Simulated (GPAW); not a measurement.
## STM contrast on puckered SnS monolayer

Wanted: filled- and empty-state images of puckered SnS monolayer, with its work function.

Main program and level: GPAW 26.7.0; GPAW, PAW setups; layer in a repeated cell with vacuum, relaxation of atoms and in-plane cell, in the first sound run; inputs show where later runs differ.

### 1. Starting point

The cell holds 4 atoms: 2 Sn and 2 S. Cell: a = 4.300 Å, b = 4.080 Å, c = 18.638 Å, α = 90.0°, β = 90.0°, γ = 90.0°. Vacuum lies along c.

### 2. Relaxing the atoms

The atoms are relaxed first, since the surface dipole, and with it the work function, follows the positions of the outer layers.

File run.py:

```python
import json
import numpy as np
from ase import Atoms
from ase.filters import FrechetCellFilter
from ase.optimize import BFGS
from gpaw import GPAW, PW

slab = Atoms(
    ['Sn', 'S', 'S', 'Sn'],
    positions=[
        [0.25800, 0.00000, 8.00000],
        [1.89200, 2.04000, 8.10000],
        [4.04200, 0.00000, 10.53760],
        [2.40800, 2.04000, 10.63760]],
    cell=[[4.3, 0.0, 0.0], [0.0, 4.08, 0.0], [0.0, 0.0, 18.6376]],
    pbc=[True, True, True])

slab.calc = GPAW(mode=PW(600), xc='PBE', kpts={'size': (7, 7, 1), 'gamma': True},
                 occupations={'name': 'fermi-dirac', 'width': 0.05}, nbands='200%',
                 convergence={'density': 1e-05}, maxiter=200,
                 symmetry={'tolerance': 1e-3}, txt='slab.txt')
result = {}
# The in-plane cell is free; stress needs a cell that repeats along all three vectors
path = []
opt = BFGS(FrechetCellFilter(slab, mask=[1, 1, 0, 0, 0, 1]), maxstep=0.2)
opt.attach(lambda: path.append((slab.get_potential_energy(), slab.positions.tolist(), slab.get_forces().tolist())))
result['relaxed'] = bool(opt.run(fmax=0.02, steps=45))
result['path'] = path
result['cell'] = slab.cell.tolist()
print('in-plane lattice', slab.cell.cellpar().round(4)[[0, 1, 5]])
energy = slab.get_potential_energy()
fermi = slab.calc.get_fermi_level()
v = slab.calc.get_electrostatic_potential().mean((0, 1)) - fermi
n = slab.calc.get_pseudo_density().mean((0, 1))
L = slab.cell[2, 2]
z = np.arange(len(v)) * L / len(v)
low, high = slab.positions[:, 2].min(), slab.positions[:, 2].max()
below, above = np.interp([low - 5.8, high + 5.8], z, v)
slopes = [np.interp(x, z, np.gradient(v, z)) for x in (low - 5.8, high + 5.8)]
eps = np.array([[slab.calc.get_eigenvalues(k, s) for k in range(len(slab.calc.get_ibz_k_points()))]
                for s in range(slab.calc.get_number_of_spins())]) - fermi
top, bottom = eps[eps < 0].max(), eps[eps > 0].min()
dipole = slab.get_dipole_moment()[2]
print(f'energy {energy:.4f} eV, Fermi level {fermi:.4f} eV, dipole {dipole:.5f} e A')
print(f'potential 5.8 A off the faces, from the Fermi level: lower {below:.4f} eV, upper {above:.4f} eV')
print(f'slope of the potential there: lower {slopes[0]:.5f}, upper {slopes[1]:.5f} eV/A')
print(f'nearest levels on the mesh: {top:.4f} and {bottom:.4f} eV')
print('magnetic moment', round(slab.get_magnetic_moment(), 3))
result.update(energy=energy, fermi=fermi, dipole=dipole, below=below, above=above, slopes=slopes, edges=[top, bottom],
              z=z.tolist(), v=v.tolist(), n=n.tolist(), positions=slab.positions.tolist(),
              forces=slab.get_forces(apply_constraint=False).tolist(), moments=slab.get_magnetic_moments().tolist())
json.dump(result, open('result.json', 'w'))
```

Command:

```bash
OMP_NUM_THREADS=1 OPENBLAS_NUM_THREADS=1 python run.py
```

The log of the run:

```text
Step          Energy          fmax
BFGS:    0      -17.784877        0.798316
BFGS:    1      -17.822033        0.671793
BFGS:    2      -17.913839        0.186220
BFGS:    3      -17.917392        0.165764
BFGS:    4      -17.919652        0.174690
BFGS:    5      -17.923608        0.184276
BFGS:    6      -17.927986        0.163837
BFGS:    7      -17.930904        0.121504
BFGS:    8      -17.932508        0.134264
BFGS:    9      -17.933749        0.135081
BFGS:   10      -17.934993        0.109494
BFGS:   11      -17.936198        0.056363
BFGS:   12      -17.936681        0.044460
BFGS:   13      -17.936790        0.033788
BFGS:   14      -17.936869        0.026308
BFGS:   15      -17.937023        0.024491
BFGS:   16      -17.937248        0.024391
BFGS:   17      -17.937447        0.017271
in-plane lattice [ 4.3181  4.0678 90.    ]
energy -17.9374 eV, Fermi level -0.8807 eV, dipole 0.00002 e A
potential 5.8 A off the faces, from the Fermi level: lower 3.9232 eV, upper 3.9232 eV
slope of the potential there: lower -0.00002, upper 0.00001 eV/A
nearest levels on the mesh: -0.7701 and 0.7677 eV
magnetic moment 0.0
```

It took 25 min on 1 thread of Arm Neoverse V2, shared host; peak memory 0.63 GiB.

Numbers from this step:

- dipole along the normal: 1.87e-5 e·Å
- levels nearest the Fermi level on the mesh: -0.7701, 0.7677 eV from the Fermi level

The electrostatic potential energy of an electron (without an applied field's), less the Fermi level, planar mean by z:

| z (Å) | electrostatic potential energy of an electron (without an applied field's), less the Fermi level, planar mean (eV) |
| --- | --- |
| 0.0 | 3.92 |
| 0.5 | 3.92 |
| 1.0 | 3.92 |
| 1.5 | 3.92 |
| 2.0 | 3.92 |
| 2.5 | 3.92 |
| 3.0 | 3.92 |
| 3.5 | 3.92 |
| 4.0 | 3.92 |
| 4.5 | 3.92 |
| 5.0 | 3.91 |
| 5.5 | 3.87 |
| 6.0 | 3.70 |
| 6.5 | 3.04 |
| 7.0 | 0.517 |
| 7.5 | -7.81 |
| 8.0 | -18.7 |
| 8.5 | -9.70 |
| 9.0 | 0.153 |
| 9.5 | 1.14 |
| 10.0 | -5.81 |
| 10.5 | -18.8 |
| 11.0 | -11.3 |
| 11.5 | -0.992 |
| 12.0 | 2.65 |
| 12.5 | 3.60 |
| 13.0 | 3.84 |
| 13.5 | 3.90 |
| 14.0 | 3.92 |
| 14.5 | 3.92 |
| 15.0 | 3.92 |
| 15.5 | 3.92 |
| 16.0 | 3.92 |
| 16.5 | 3.92 |
| 17.0 | 3.92 |
| 17.5 | 3.92 |
| 18.0 | 3.92 |
| 18.5 | 3.92 |

The pseudo valence density, planar mean by z:

| z (Å) | pseudo valence density, planar mean (e/Å³) |
| --- | --- |
| 0.00 | 0 |
| 0.52 | 0 |
| 1.04 | 0 |
| 1.55 | 0 |
| 2.07 | 0 |
| 2.42 | 0 |
| 2.93 | 2.1e-6 |
| 3.45 | 8.3e-6 |
| 3.97 | 3.4e-5 |
| 4.49 | 1.4e-4 |
| 5.00 | 5.9e-4 |
| 5.52 | 0.00248 |
| 6.04 | 0.0104 |
| 6.56 | 0.0419 |
| 6.90 | 0.104 |
| 7.42 | 0.423 |
| 7.94 | 1.01 |
| 8.46 | 0.428 |
| 8.97 | 0.193 |
| 9.49 | 0.158 |
| 10.01 | 0.330 |
| 10.53 | 0.816 |
| 11.04 | 0.683 |
| 11.56 | 0.164 |
| 11.91 | 0.0659 |
| 12.43 | 0.0166 |
| 12.94 | 0.00400 |
| 13.46 | 9.5e-4 |
| 13.98 | 2.3e-4 |
| 14.50 | 5.5e-5 |
| 15.01 | 1.3e-5 |
| 15.53 | 3.2e-6 |
| 16.05 | 0 |
| 16.39 | 0 |
| 16.91 | 0 |
| 17.43 | 0 |
| 17.95 | 0 |
| 18.46 | 0 |

The relaxation lowered the energy of the cell by 0.153 eV (energies extrapolated to zero smearing; the optimiser's log prints free energies). The largest force left on a free atom is 0.013 eV/Å.

### 3. The slab's potential

The work function is the vacuum plateau of the electrostatic potential less the Fermi level; a dipole layer lets the two faces have plateaus of their own.

This step: GPAW, PAW setups; slab in vacuum (GPAW 26.7.0).

The cell differs from the one that the last finished run ended in (c 18.638 → 18.860 Å).

File run.py:

```python
import json
import numpy as np
from ase import Atoms
from ase.dft.stm import STM
from gpaw import GPAW, PW

slab = Atoms(
    ['Sn', 'S', 'S', 'Sn'],
    positions=[
        [0.17602, -0.00000, 8.00000],
        [1.98305, 2.03388, 8.29525],
        [4.14209, 0.00000, 10.56503],
        [2.33504, 2.03388, 10.86027]],
    cell=[[4.31806, -0.0, 0.0], [0.0, 4.06775, 0.0], [0.0, 0.0, 18.8603]],
    pbc=[True, True, False])

slab.calc = GPAW(mode=PW(400), xc='PBE', kpts={'size': (7, 7, 1), 'gamma': True},
                 occupations={'name': 'fermi-dirac', 'width': 0.05}, nbands='200%',
                 convergence={'density': 1e-05}, maxiter=200,
                 poissonsolver={'dipolelayer': 'xy'},
                 symmetry={'tolerance': 1e-3}, txt='slab.txt')
result = {}
energy = slab.get_potential_energy()
fermi = slab.calc.get_fermi_level()
v = slab.calc.get_electrostatic_potential().mean((0, 1)) - fermi
n = slab.calc.get_pseudo_density().mean((0, 1))
L = slab.cell[2, 2]
z = np.arange(len(v)) * L / len(v)
low, high = slab.positions[:, 2].min(), slab.positions[:, 2].max()
below, above = np.interp([low - 5.8, high + 5.8], z, v)
slopes = [np.interp(x, z, np.gradient(v, z)) for x in (low - 5.8, high + 5.8)]
eps = np.array([[slab.calc.get_eigenvalues(k, s) for k in range(len(slab.calc.get_ibz_k_points()))]
                for s in range(slab.calc.get_number_of_spins())]) - fermi
top, bottom = eps[eps < 0].max(), eps[eps > 0].min()
dipole = slab.get_dipole_moment()[2]
print(f'energy {energy:.4f} eV, Fermi level {fermi:.4f} eV, dipole {dipole:.5f} e A')
print(f'potential 5.8 A off the faces, from the Fermi level: lower {below:.4f} eV, upper {above:.4f} eV')
print(f'slope of the potential there: lower {slopes[0]:.5f}, upper {slopes[1]:.5f} eV/A')
print(f'nearest levels on the mesh: {top:.4f} and {bottom:.4f} eV')
print('magnetic moment', round(slab.get_magnetic_moment(), 3))
result.update(energy=energy, fermi=fermi, dipole=dipole, below=below, above=above, slopes=slopes, edges=[top, bottom],
              z=z.tolist(), v=v.tolist(), n=n.tolist(), positions=slab.positions.tolist(),
              forces=slab.get_forces(apply_constraint=False).tolist(), moments=slab.get_magnetic_moments().tolist())

# Images need the states of the whole zone, up to time reversal
slab.calc = slab.calc.fixed_density(symmetry={'point_group': False}, txt='states.txt', nbands='290%',
                                    convergence={'bands': 'CBM+1.3'})
stm = STM(slab)
result['stm'] = []
for bias in [-1.0, 1.0]:
    height = high + 4.0
    current = stm.get_averaged_current(bias, height)
    x, y, h = stm.scan(bias, current)
    i, f = divmod(height / L * stm.ldos.shape[2], 1)
    I = abs((1 - f) * stm.ldos[:, :, int(i)] + f * stm.ldos[:, :, int(i) + 1])
    print(f'bias {bias} V: mean current at 4.0 A {current:.4e}, corrugation {np.ptp(h):.4f} A')
    result['stm'].append(dict(bias=bias, current=current, h=(h - high).tolist(), I=I.tolist()))
json.dump(result, open('result.json', 'w'))
```

The log of the run:

```text
energy -17.6712 eV, Fermi level -0.9154 eV, dipole 0.00003 e A
potential 5.8 A off the faces, from the Fermi level: lower 3.9222 eV, upper 3.9221 eV
slope of the potential there: lower -0.00005, upper 0.00005 eV/A
nearest levels on the mesh: -0.7717 and 0.7695 eV
magnetic moment 0.0
bias -1.0 V: mean current at 4.0 A 5.6035e-07, corrugation 1.7899 A
bias 1.0 V: mean current at 4.0 A 9.1027e-06, corrugation 0.1196 A
```

Wall time 1.9 min (1 thread); peak memory 0.48 GiB.

This step gave:

| Quantity | Value |
| --- | --- |
| dipole along the normal | 3.14e-5 e·Å |
| levels nearest the Fermi level on the mesh | -0.7717, 0.7695 eV from the Fermi level |
| upper work function | 3.922 eV |
| lower work function | 3.922 eV |
| corrugation -1 | 1.790 Å |
| corrugation 1 | 0.1196 Å |
| upper ionisation energy | 4.694 eV |

Table of electrostatic potential energy of an electron (without an applied field's), less the Fermi level, planar mean by z:

z (Å), electrostatic potential energy of an electron (without an applied field's), less the Fermi level, planar mean (eV) and a bar from the least value:
```
      0.0        3.9 ##############################
      0.5        3.9 ##############################
      1.0        3.9 ##############################
      1.5        3.9 ##############################
      2.0        3.9 ##############################
      2.5        3.9 ##############################
      3.0        3.9 ##############################
      3.5        3.9 ##############################
      4.0        3.9 ##############################
      4.5        3.9 ##############################
      5.0        3.9 ##############################
      5.5        3.9 ##############################
      6.0        3.8 ##############################
      6.5        3.3 #############################
      7.0        1.4 ##########################
      7.5       -5.3 #################
      8.0      -17.1 
      8.5      -13.2 ######
      9.0       -1.1 #######################
      9.5        1.5 ###########################
     10.0       -3.4 ####################
     10.5      -17.1 
     11.0      -14.1 ####
     11.5       -2.6 #####################
     12.0        2.2 ############################
     12.5        3.5 #############################
     13.0        3.8 ##############################
     13.5        3.9 ##############################
     14.0        3.9 ##############################
     14.5        3.9 ##############################
     15.0        3.9 ##############################
     15.5        3.9 ##############################
     16.0        3.9 ##############################
     16.5        3.9 ##############################
     17.0        3.9 ##############################
     17.5        3.9 ##############################
     18.0        3.9 ##############################
     18.5        3.9 ##############################
```

Table of pseudo valence density, planar mean by z:

z (Å), pseudo valence density, planar mean (e/Å³) and a bar:
```
        4       0.00 
        5       0.00 
        6       0.01 
        7       0.10 ###
        8       0.99 ##############################
        9       0.22 #######
       10       0.28 ########
       11       0.89 ###########################
       12       0.07 ##
       13       0.00 
       14       0.00 
       15       0.00
```

Tip height over the top atom over a1 and a2. Sample bias -1 V, constant current at the mean current 4.0 Å over the top atom.

Values in Å, 12 rows by 16 columns, each cell a mean:
```
2.94 2.85 2.78 3.17 3.66 3.86 3.99 4.06 4.10 4.09 4.04 3.96 3.80 3.58 3.30 3.09
2.86 2.75 2.88 3.39 3.77 3.94 4.06 4.13 4.16 4.15 4.10 4.02 3.89 3.70 3.41 3.10
2.78 2.71 3.17 3.63 3.90 4.04 4.13 4.19 4.22 4.21 4.18 4.12 3.98 3.82 3.58 3.23
3.13 3.17 3.54 3.79 4.00 4.13 4.21 4.25 4.29 4.29 4.25 4.19 4.08 3.93 3.76 3.49
3.42 3.46 3.67 3.88 4.06 4.17 4.25 4.31 4.34 4.33 4.30 4.23 4.14 4.01 3.84 3.64
3.52 3.54 3.71 3.92 4.08 4.19 4.27 4.34 4.36 4.35 4.32 4.25 4.17 4.05 3.89 3.69
3.48 3.51 3.70 3.90 4.07 4.18 4.26 4.32 4.35 4.34 4.31 4.24 4.15 4.03 3.87 3.67
3.26 3.31 3.60 3.83 4.03 4.15 4.22 4.27 4.31 4.31 4.27 4.21 4.10 3.96 3.79 3.56
2.87 2.85 3.35 3.71 3.95 4.09 4.17 4.22 4.25 4.25 4.22 4.15 4.02 3.88 3.67 3.34
2.82 2.71 2.97 3.48 3.82 3.97 4.08 4.15 4.18 4.17 4.13 4.06 3.93 3.74 3.47 3.12
2.92 2.81 2.80 3.24 3.70 3.89 4.01 4.09 4.12 4.11 4.06 3.98 3.83 3.62 3.33 3.09
2.96 2.88 2.79 3.11 3.62 3.83 3.96 4.04 4.08 4.07 4.02 3.94 3.76 3.55 3.28 3.10
```
Columns: a1 from 0 to 0.95; rows upwards: a2 from 0 to 0.95.

Local density of states summed over the bias window over a1 and a2. Sample bias -1 V, constant height 4.0 Å over the top atom.

Ten even steps from '_' (0.03 × 1e-6 arbitrary) to '@' (1.50 × 1e-6 arbitrary):
```
__________..::----========----::....____
________....::--==========----::....____
________....::--==++++++====--::::..____
________..::--==++++****++++==--::....__
______....::--==++********++==--::::..__
______..::--==++**########**++==--::..__
____....::--==**##%%%%%%%%##**++--::....
........::==++**##%%@@@@%%##**++==--::..
......::--==++##%%@@@@@@@@%%##++==--::..
......::--==++##%%@@@@@@@@%%##**==--::..
......::--==++##%%@@@@@@@@%%##++==--::..
........::==++**##%%@@@@%%##**++==--::..
____....::--==**##%%%%%%%%##**++--::....
______..::--==++**########**++==--::..__
______....::--==++********++==--::::..__
________..::--==++++****++++==--::....__
________....::--==++++++====--::::..____
________....::--==========----::....____
__________..::----========----::....____
__________..::::--========----::....____
```
Columns: a1 from 0 to 0.95; rows upwards: a2 from 0 to 0.95.

(Part 1 of 2 ends here.)

[Logs are printed without paths, hosts, clocks, repeated set-up lines and the standing remarks that a program may print on its own settings, such as how far it seeks lower states.]

[Hosts, paths, dates, database ids (printed as entryN), source tags and the programs' standing remarks are cut or masked in the printed files.]
